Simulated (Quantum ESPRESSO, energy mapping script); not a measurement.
# NiI2 monolayer: exchange couplings from total energies

How strongly do the moments of NiI2 monolayer couple under PBE+U (6.9 eV), QE, GBRV? The plan is to run several orders and fit a Heisenberg model.

Program: Quantum ESPRESSO 7.5. Level of theory: PBE with U = 6.9 eV on Ni d, ortho-atomic projectors; plane waves, U on orthogonalised atomic orbitals unless named otherwise, collinear spin, no spin–orbit coupling. Results are calculated unless marked as measured.

## (1) Starting point

The cell holds 3 atoms: 1 Ni and 2 I. Its edges and angles: a = 3.892 Å, b = 3.892 Å, c = 18.272 Å, α = 90.0°, β = 90.0°, γ = 120.0°. It derives from NiI2. one layer cut from the bulk crystal, unrelaxed, 15 A of vacuum. Vacuum lies along c.

A Hubbard U penalises fractional filling of the shell. It raises the cost of virtual hops to the neighbours, so couplings that rest on such hops usually weaken. These runs use Quantum ESPRESSO.

## (2) Probe run

One run in the crystal's own cell, under PBE with U = 5.1 eV on Ni d, ortho-atomic projectors, Quantum ESPRESSO with GBRV potentials, shows which elements keep a moment. Transition or f elements with 0.3 μB or more enter the spin model; moments induced on other atoms do not.

pw.in reads:

```
&control
  calculation = 'scf'
  prefix = 'pw'
  outdir = './tmp/'
  pseudo_dir = './pseudo/'
  verbosity = 'low'
/
&system
  ibrav = 0
  nat = 3
  ntyp = 2
  ecutwfc = 45
  ecutrho = 360
  nbnd = 26
  occupations = 'smearing'
  smearing = 'fd'
  degauss = 0.00367493
  nspin = 2
  starting_magnetization(1) = 0.1111
/
&electrons
  conv_thr = 7.5e-09
  electron_maxstep = 120
  mixing_beta = 0.3
  mixing_mode = 'plain'
/
ATOMIC_SPECIES
  Ni 58.6934 Ni.upf
  I 126.9045 I.upf
CELL_PARAMETERS angstrom
  3.89200007 0.00000000 0.00000000
  -1.94600004 3.37057094 0.00000000
  0.00000000 0.00000000 18.27233300
ATOMIC_POSITIONS crystal
  Ni 0.00000000 0.00000000 0.50000000
  I 0.66666667 0.33333333 0.58954300
  I 0.33333333 0.66666667 0.41045700
K_POINTS automatic
  6 6 1 0 0 0
HUBBARD {ortho-atomic}
U Ni-3d 5.1
```

Launch:

```console
OMP_NUM_THREADS=1 mpirun -n 4 pw.x -nk 4 -in pw.in > pw.out
```

The log of the run:

```text
Program PWSCF v.7.5 starts
[...]
unit-cell volume          =    1617.5843 (a.u.)^3
     number of atoms/cell      =            3
[...]
number of electrons       =        32.00
     number of Kohn-Sham states=           26
     kinetic-energy cutoff     =      45.0000  Ry
     charge density cutoff     =     360.0000  Ry
     scf convergence threshold =      7.5E-09
[...]
Exchange-correlation= SLA  PW   PBE  PBE
[...]
Hubbard projectors: ortho-atomic
     Hubbard parameters of DFT+U (Dudarev formulation) in eV:
[...]
atomic species   magnetization
[...]
12 Sym. Ops., with inversion, found
[...]
number of k points=     7  Fermi-Dirac smearing, width (Ry)=  0.0037
[...]
Number of occupied Hubbard levels =    8.0000
     Atomic wfc used for Hubbard projectors are orthogonalized
[...]
iteration #  1     ecut=    45.00 Ry     beta= 0.30
[...]
Number of occupied Hubbard levels =    3.6253
[...]
total energy              =    -464.96065033 Ry
     estimated scf accuracy    <      26.87176299 Ry
     total magnetization       =     3.10 Bohr mag/cell
     absolute magnetization    =     3.18 Bohr mag/cell
     iteration #  2     ecut=    45.00 Ry     beta= 0.30
[...]
total energy              =    -473.30442823 Ry
     estimated scf accuracy    <      20.47669304 Ry
     total magnetization       =     0.22 Bohr mag/cell
     absolute magnetization    =     0.27 Bohr mag/cell
     iteration #  3     ecut=    45.00 Ry     beta= 0.30
[...]
total energy              =    -473.73577292 Ry
     estimated scf accuracy    <       4.23197356 Ry
     total magnetization       =     0.57 Bohr mag/cell
     absolute magnetization    =     0.58 Bohr mag/cell
[...]
total energy              =    -474.49968105 Ry
[...]
iteration # 20     ecut=    45.00 Ry     beta= 0.30
[...]
total energy              =    -474.49968108 Ry
     estimated scf accuracy    <       0.00000003 Ry
     total magnetization       =     2.00 Bohr mag/cell
     absolute magnetization    =     2.07 Bohr mag/cell
     iteration # 21     ecut=    45.00 Ry     beta= 0.30
[...]
Magnetic moment per site  (integrated on atomic sphere of radius R)
     atom   1 (R=0.295)  charge= 16.8357  magn=  1.5106
     atom   2 (R=0.295)  charge=  4.2641  magn=  0.1572
     atom   3 (R=0.295)  charge=  4.2641  magn=  0.1572
     End of self-consistent calculation
     =================== HUBBARD OCCUPATIONS ===================
     ------------------------ ATOM    1 ------------------------
     Tr[ns(  1)] (up, down, total) =   4.96987  3.46702  8.43689
     Atomic magnetic moment for atom   1 =   1.50286
     SPIN  1
     eigenvalues:
       0.993  0.993  0.993  0.996  0.996
     eigenvectors (columns):
      -0.000 -0.000  1.000  0.000 -0.000
       0.378 -0.292 -0.000 -0.874  0.090
[...]
occupation matrix ns (before diag.):
[...]
SPIN  2
     eigenvalues:
[...]
eigenvectors (columns):
[...]
occupation matrix ns (before diag.):
[...]
-0.000  0.000  0.339  0.760  0.000
      -0.000  0.339 -0.000  0.000  0.760
     Number of occupied Hubbard levels =    8.4369
 ------ SPIN UP ------------
          k = 0.0000 0.0000 0.0000 (  8239 PWs)   bands (ev):
  -106.0408 -66.4793 -66.3814 -66.3814 -14.4656 -13.7803  -7.3819  -7.3819
    -6.8369  -6.4413  -6.4413  -5.1831  -2.9442  -1.6620  -1.6620  -1.3398
    -1.3398   2.4660   3.6079   3.8197   3.8294   4.8962   5.4289   5.4289
     6.0021   7.0742
          k = 0.0000 0.1925 0.0000 (  8217 PWs)   bands (ev):
[...]
6.2632   6.6262
          k = 0.0000 0.3849 0.0000 (  8246 PWs)   bands (ev):
[...]
6.2300   7.6711
          k = 0.0000-0.5774 0.0000 (  8242 PWs)   bands (ev):
[...]
------ SPIN DOWN ----------
[...]
k = 0.0000-0.5774 0.0000 (  8242 PWs)   bands (ev):
[...]
k = 0.1667 0.4811 0.0000 (  8265 PWs)   bands (ev):
[...]
7.0149   7.7772
          k = 0.3333 0.5774 0.0000 (  8274 PWs)   bands (ev):
[...]
-5.6772  -4.9756  -4.1756  -4.1290  -4.1290  -3.2052  -3.2052  -0.0480
    -0.0480   2.5341   4.8817   4.8817   6.2636   7.0609   7.3148   7.3148
     7.7985   8.2454
     the Fermi energy is    -0.7902 ev
!    total energy              =    -474.49968109 Ry
     estimated scf accuracy    <          1.0E-09 Ry
     smearing contrib. (-TS)   =      -0.00000015 Ry
     internal energy E=F+TS    =    -474.49968094 Ry
     The total energy is F=E-TS. E is the sum of the following terms:
     one-electron contribution =   -1255.05192027 Ry
     hartree contribution      =     630.08576988 Ry
     xc contribution           =    -132.36392047 Ry
     ewald contribution        =     282.74679174 Ry
     Hubbard energy            =       0.08359818 Ry
     total magnetization       =     2.00 Bohr mag/cell
     absolute magnetization    =     2.07 Bohr mag/cell
     convergence has been achieved in  21 iterations
=------------------------------------------------------------------------------=
   JOB DONE.
=------------------------------------------------------------------------------=
```

It took 89 s on 4 MPI ranks of Arm Neoverse N1, shared host; peak memory 1.2 GiB.

Spin moment in the sphere by atom:

| atom | spin moment in the sphere (μB) |
| --- | --- |
| Ni1 | 1.51 |
| I2 | 0.16 |
| I3 | 0.16 |

The run ends ferromagnetic; Ni carries the moments.

## (3) Run 1 (parallel; cell A, 6 atoms)

The parallel order is the zero of energy for this cell and mesh.

The potential files are GBRV's for PBE; pw.x takes the functional from them.

pw.in reads:

```
&control
  calculation = 'scf'
  prefix = 'pw'
  outdir = './tmp/'
  pseudo_dir = './pseudo/'
  verbosity = 'low'
/
&system
  ibrav = 0
  nat = 6
  ntyp = 2
  ecutwfc = 45
  ecutrho = 360
  nbnd = 47
  occupations = 'smearing'
  smearing = 'fd'
  degauss = 0.00367493
  nspin = 2
  starting_magnetization(1) = 0.1111
/
&electrons
  conv_thr = 1.5e-08
  electron_maxstep = 120
  mixing_beta = 0.3
  mixing_mode = 'plain'
/
ATOMIC_SPECIES
  Ni 58.6934 Ni.upf
  I 126.9045 I.upf
CELL_PARAMETERS angstrom
  3.89200007 0.00000000 0.00000000
  -3.89200007 6.74114187 0.00000000
  0.00000000 0.00000000 18.27233300
ATOMIC_POSITIONS crystal
  Ni 0.00000000 0.00000000 0.50000000
  Ni 0.00000000 0.50000000 0.50000000
  I 0.66666667 0.16666667 0.58954300
  I 0.66666667 0.66666667 0.58954300
  I 0.33333333 0.33333333 0.41045700
  I 0.33333333 0.83333333 0.41045700
K_POINTS automatic
  6 3 1 0 0 0
HUBBARD {ortho-atomic}
U Ni-3d 6.9
```

The log of the run:

```text
[banner, memory and clock lines left out]
Program PWSCF v.7.5 starts
[...]
unit-cell volume          =    3235.1685 (a.u.)^3
     number of atoms/cell      =            6
[...]
number of electrons       =        64.00
     number of Kohn-Sham states=           47
     kinetic-energy cutoff     =      45.0000  Ry
     charge density cutoff     =     360.0000  Ry
     scf convergence threshold =      1.5E-08
[...]
Exchange-correlation= SLA  PW   PBE  PBE
[...]
Hubbard projectors: ortho-atomic
     Hubbard parameters of DFT+U (Dudarev formulation) in eV:
[...]
atomic species   magnetization
[...]
4 Sym. Ops., with inversion, found
[...]
number of k points=     8  Fermi-Dirac smearing, width (Ry)=  0.0037
[...]
Number of occupied Hubbard levels =   16.0000
     Atomic wfc used for Hubbard projectors are orthogonalized
[...]
iteration #  1     ecut=    45.00 Ry     beta= 0.30
[...]
Number of occupied Hubbard levels =    8.5124
[...]
total energy              =    -933.89761109 Ry
     estimated scf accuracy    <      44.85089657 Ry
     total magnetization       =     7.62 Bohr mag/cell
     absolute magnetization    =     7.83 Bohr mag/cell
     iteration #  2     ecut=    45.00 Ry     beta= 0.30
[...]
total energy              =    -946.18839839 Ry
     estimated scf accuracy    <      33.83869828 Ry
     total magnetization       =     0.34 Bohr mag/cell
     absolute magnetization    =     0.50 Bohr mag/cell
     iteration #  3     ecut=    45.00 Ry     beta= 0.30
[...]
total energy              =    -947.82640782 Ry
     estimated scf accuracy    <       4.72189484 Ry
     total magnetization       =     2.46 Bohr mag/cell
     absolute magnetization    =     2.47 Bohr mag/cell
     iteration #  4     ecut=    45.00 Ry     beta= 0.30
[...]
total energy              =    -948.54580722 Ry
     estimated scf accuracy    <       1.08598979 Ry
     total magnetization       =     4.00 Bohr mag/cell
     absolute magnetization    =     4.21 Bohr mag/cell
     iteration #  5     ecut=    45.00 Ry     beta= 0.30
[...]
total energy              =    -948.93227224 Ry
     estimated scf accuracy    <       0.33770118 Ry
     total magnetization       =     4.00 Bohr mag/cell
     absolute magnetization    =     4.09 Bohr mag/cell
     iteration #  6     ecut=    45.00 Ry     beta= 0.30
[...]
total energy              =    -948.93232995 Ry
     estimated scf accuracy    <       0.05752181 Ry
     total magnetization       =     4.00 Bohr mag/cell
     absolute magnetization    =     4.12 Bohr mag/cell
     iteration #  7     ecut=    45.00 Ry     beta= 0.30
[...]
total energy              =    -948.94224434 Ry
     estimated scf accuracy    <       0.00553797 Ry
     total magnetization       =     4.00 Bohr mag/cell
     absolute magnetization    =     4.13 Bohr mag/cell
     iteration #  8     ecut=    45.00 Ry     beta= 0.30
[...]
total energy              =    -948.94429288 Ry
     estimated scf accuracy    <       0.00992214 Ry
     total magnetization       =     4.00 Bohr mag/cell
     absolute magnetization    =     4.14 Bohr mag/cell
     iteration #  9     ecut=    45.00 Ry     beta= 0.30
[...]
total energy              =    -948.94438054 Ry
     estimated scf accuracy    <       0.00603390 Ry
     total magnetization       =     4.00 Bohr mag/cell
     absolute magnetization    =     4.13 Bohr mag/cell
     iteration # 10     ecut=    45.00 Ry     beta= 0.30
[...]
total energy              =    -948.94467089 Ry
     estimated scf accuracy    <       0.00185756 Ry
     total magnetization       =     4.00 Bohr mag/cell
     absolute magnetization    =     4.13 Bohr mag/cell
[...]
total energy              =    -948.94477353 Ry
[...]
total energy              =    -948.94480762 Ry
[...]
total energy              =    -948.94483011 Ry
[...]
iteration # 14     ecut=    45.00 Ry     beta= 0.30
[...]
total energy              =    -948.94483421 Ry
     estimated scf accuracy    <       0.00000211 Ry
     total magnetization       =     4.00 Bohr mag/cell
     absolute magnetization    =     4.12 Bohr mag/cell
     iteration # 15     ecut=    45.00 Ry     beta= 0.30
[...]
total energy              =    -948.94483416 Ry
     estimated scf accuracy    <       0.00000363 Ry
     total magnetization       =     4.00 Bohr mag/cell
     absolute magnetization    =     4.12 Bohr mag/cell
     iteration # 16     ecut=    45.00 Ry     beta= 0.30
[...]
total energy              =    -948.94483892 Ry
[...]
occupation matrix ns (before diag.):
[...]
------------------------ ATOM    2 ------------------------
     Tr[ns(  2)] (up, down, total) =   4.97718  3.37785  8.35503
     Atomic magnetic moment for atom   2 =   1.59933
     SPIN  1
     eigenvalues:
[...]
eigenvectors (columns):
[...]
occupation matrix ns (before diag.):
[...]
SPIN  2
     eigenvalues:
[...]
eigenvectors (columns):
[...]
occupation matrix ns (before diag.):
       0.990  0.000 -0.000  0.000  0.000
       0.000  0.450  0.000 -0.000  0.365
      -0.000  0.000  0.450  0.365  0.000
       0.000 -0.000  0.365  0.744 -0.000
       0.000  0.365  0.000 -0.000  0.744
     Number of occupied Hubbard levels =   16.7101
 ------ SPIN UP ------------
          k = 0.0000 0.0000 0.0000 ( 16481 PWs)   bands (ev):
  -106.6027-106.6024 -67.0247 -67.0244 -66.9376 -66.9373 -66.9371 -66.9370
   -14.4617 -13.7569 -13.4248 -13.4194  -8.7341  -8.7340  -8.7041  -8.3929
    -8.0210  -8.0082  -7.7993  -7.7992  -7.7861  -7.6656  -5.9251  -5.4092
    -5.4051  -3.6212  -3.1096  -2.9301  -2.3231  -1.8368  -1.6532  -1.6532
    -1.4014  -1.4014   1.3833   2.4183   3.5614   3.7967   3.8216   3.8431
     4.4465   4.4665   4.8892   5.3216   5.3216   5.9913   6.0241
          k = 0.0000 0.1925 0.0000 ( 16463 PWs)   bands (ev):
  -106.6027-106.6024 -67.0247 -67.0244 -66.9375 -66.9373 -66.9371 -66.9370
   -14.2601 -13.7822 -13.6569 -13.4549  -8.7232  -8.7083  -8.6861  -8.5211
    -7.9497  -7.9470  -7.8300  -7.8273  -7.7723  -7.7059  -5.4941  -5.3164
    -4.7142  -3.6426  -3.0887  -2.8211  -2.7004  -2.4381  -2.3891  -2.1381
    -1.7116  -1.4608   1.9754   3.0266   3.6773   3.9112   4.0743   4.4151
     4.4584   4.9702   5.0019   5.3886   5.6645   5.7978   5.8777
          k = 0.1667 0.0962 0.0000 ( 16482 PWs)   bands (ev):
  -106.6027-106.6024 -67.0247 -67.0244 -66.9375 -66.9374 -66.9371 -66.9371
   -14.2601 -13.6569 -13.4910 -13.3606  -8.7232  -8.6862  -8.6722  -8.4339
    -7.9497  -7.9367  -7.8299  -7.8042  -7.7724  -7.7182  -5.7349  -5.3164
[...]
5.0019   5.0471   5.4066   5.5562   5.6644   5.8775   6.0489
          k = 0.1667 0.2887 0.0000 ( 16440 PWs)   bands (ev):
  -106.6027-106.6024 -67.0247 -67.0244 -66.9375 -66.9374 -66.9371 -66.9371
[...]
5.2852   5.2853   5.4990   5.4991   5.8141   5.8147   5.9862
          k = 0.3333 0.1925 0.0000 ( 16511 PWs)   bands (ev):
  -106.6027-106.6023 -67.0247 -67.0243 -66.9376 -66.9375 -66.9372 -66.9371
[...]
5.0471   5.3886   5.4066   5.5562   5.7975   6.0488   6.0884
          k = 0.3333-0.0000 0.0000 ( 16494 PWs)   bands (ev):
  -106.6027-106.6023 -67.0247 -67.0243 -66.9375 -66.9375 -66.9372 -66.9371
[...]
5.2852   5.4990   5.8141   5.9862   6.1235   6.1850   6.7002
          k =-0.5000-0.2887 0.0000 ( 16484 PWs)   bands (ev):
  -106.6027-106.6023 -67.0247 -67.0243 -66.9376 -66.9375 -66.9372 -66.9371
[...]
4.4665   4.4665   5.9913   5.9914   6.5714   6.5714   6.6032
          k =-0.5000-0.0962 0.0000 ( 16530 PWs)   bands (ev):
  -106.6027-106.6023 -67.0247 -67.0243 -66.9376 -66.9375 -66.9373 -66.9371
[...]
5.4066   5.4066   5.5562   5.5562   6.0488   6.0488   6.7095
 ------ SPIN DOWN ----------
          k = 0.0000 0.0000 0.0000 ( 16481 PWs)   bands (ev):
  -104.4467-104.4464 -64.8924 -64.8921 -64.8664 -64.8661 -64.8658 -64.8658
[...]
4.5845   4.5995   4.9661   5.4659   5.4659   6.0479   6.1402
          k = 0.0000 0.1925 0.0000 ( 16463 PWs)   bands (ev):
  -104.4467-104.4464 -64.8924 -64.8921 -64.8663 -64.8661 -64.8659 -64.8658
[...]
4.5432   5.0191   5.0940   5.5311   5.7481   5.8547   6.1378
          k = 0.1667 0.0962 0.0000 ( 16482 PWs)   bands (ev):
  -104.4467-104.4464 -64.8924 -64.8921 -64.8663 -64.8662 -64.8659 -64.8659
[...]
5.0940   5.1482   5.5366   5.7151   5.7481   6.0357   6.1156
          k = 0.1667 0.2887 0.0000 ( 16440 PWs)   bands (ev):
  -104.4467-104.4464 -64.8924 -64.8921 -64.8663 -64.8662 -64.8659 -64.8659
[...]
5.3159   5.3159   5.5971   5.5971   5.9208   5.9213   6.1187
          k = 0.3333 0.1925 0.0000 ( 16511 PWs)   bands (ev):
  -104.4467-104.4464 -64.8923 -64.8921 -64.8664 -64.8663 -64.8660 -64.8659
[...]
5.1482   5.5311   5.5366   5.7151   5.8547   6.1155   6.1377
          k = 0.3333-0.0000 0.0000 ( 16494 PWs)   bands (ev):
  -104.4467-104.4464 -64.8923 -64.8921 -64.8663 -64.8663 -64.8661 -64.8659
[...]
5.3158   5.5971   5.9208   6.1187   6.2373   6.2718   6.8186
          k =-0.5000-0.2887 0.0000 ( 16484 PWs)   bands (ev):
  -104.4467-104.4464 -64.8923 -64.8921 -64.8665 -64.8663 -64.8660 -64.8659
[...]
0.4731   0.4731   1.6953   1.6953   3.8866   3.8866   4.5845   4.5845
     4.5995   4.5995   6.1402   6.1402   6.6232   6.6232   6.6592
          k =-0.5000-0.0962 0.0000 ( 16530 PWs)   bands (ev):
  -104.4467-104.4464 -64.8923 -64.8921 -64.8664 -64.8663 -64.8661 -64.8659
   -13.3273 -13.3273 -13.1027 -13.1027  -6.9002  -6.9001  -6.6668  -6.6666
    -6.5798  -6.5797  -5.4598  -5.4597  -4.8897  -4.8897  -3.7712  -3.7712
    -3.4695  -3.4695  -3.1631  -3.1631  -2.9348  -2.9348   0.1832   0.1833
     0.4847   0.4848   2.4132   2.4133   4.4081   4.4081   5.1482   5.1482
     5.5366   5.5366   5.7151   5.7151   6.1155   6.1155   6.7713
     the Fermi energy is    -0.6485 ev
!    total energy              =    -948.94483944 Ry
     estimated scf accuracy    <       0.00000001 Ry
     smearing contrib. (-TS)   =      -0.00000001 Ry
     internal energy E=F+TS    =    -948.94483943 Ry
     The total energy is F=E-TS. E is the sum of the following terms:
     one-electron contribution =   -2508.89616852 Ry
     hartree contribution      =    1258.98531298 Ry
     xc contribution           =    -264.71860864 Ry
     ewald contribution        =     565.49358473 Ry
     Hubbard energy            =       0.19104002 Ry
     total magnetization       =     4.00 Bohr mag/cell
     absolute magnetization    =     4.12 Bohr mag/cell
     convergence has been achieved in  18 iterations
```

It took 4.4 min on 4 MPI ranks; peak memory 2.5 GiB.

Spin moment in the sphere by atom:

| atom | spin moment in the sphere (μB) |
| --- | --- |
| Ni1 | 1.61 |
| Ni2 | 1.61 |
| I3 | 0.13 |
| I4 | 0.13 |
| I5 | 0.13 |
| I6 | 0.13 |

The run ends ferromagnetic.

[end of part 1 of 2]

[Logs and program files are shortened in this print: banners, set-up blocks, solver, clock and traceback lines can be left out without a mark of their own.]

[Logs are printed without paths, hosts, clocks, repeated set-up lines and the standing remarks that a program may print on its own settings, such as how far it seeks lower states.]

[Hosts, paths, dates, database ids (printed as entryN), source tags and the programs' standing remarks are cut or masked in the printed files.]

[Where a cell is said to come from a database of computed structures, the database is the Materials Project.]
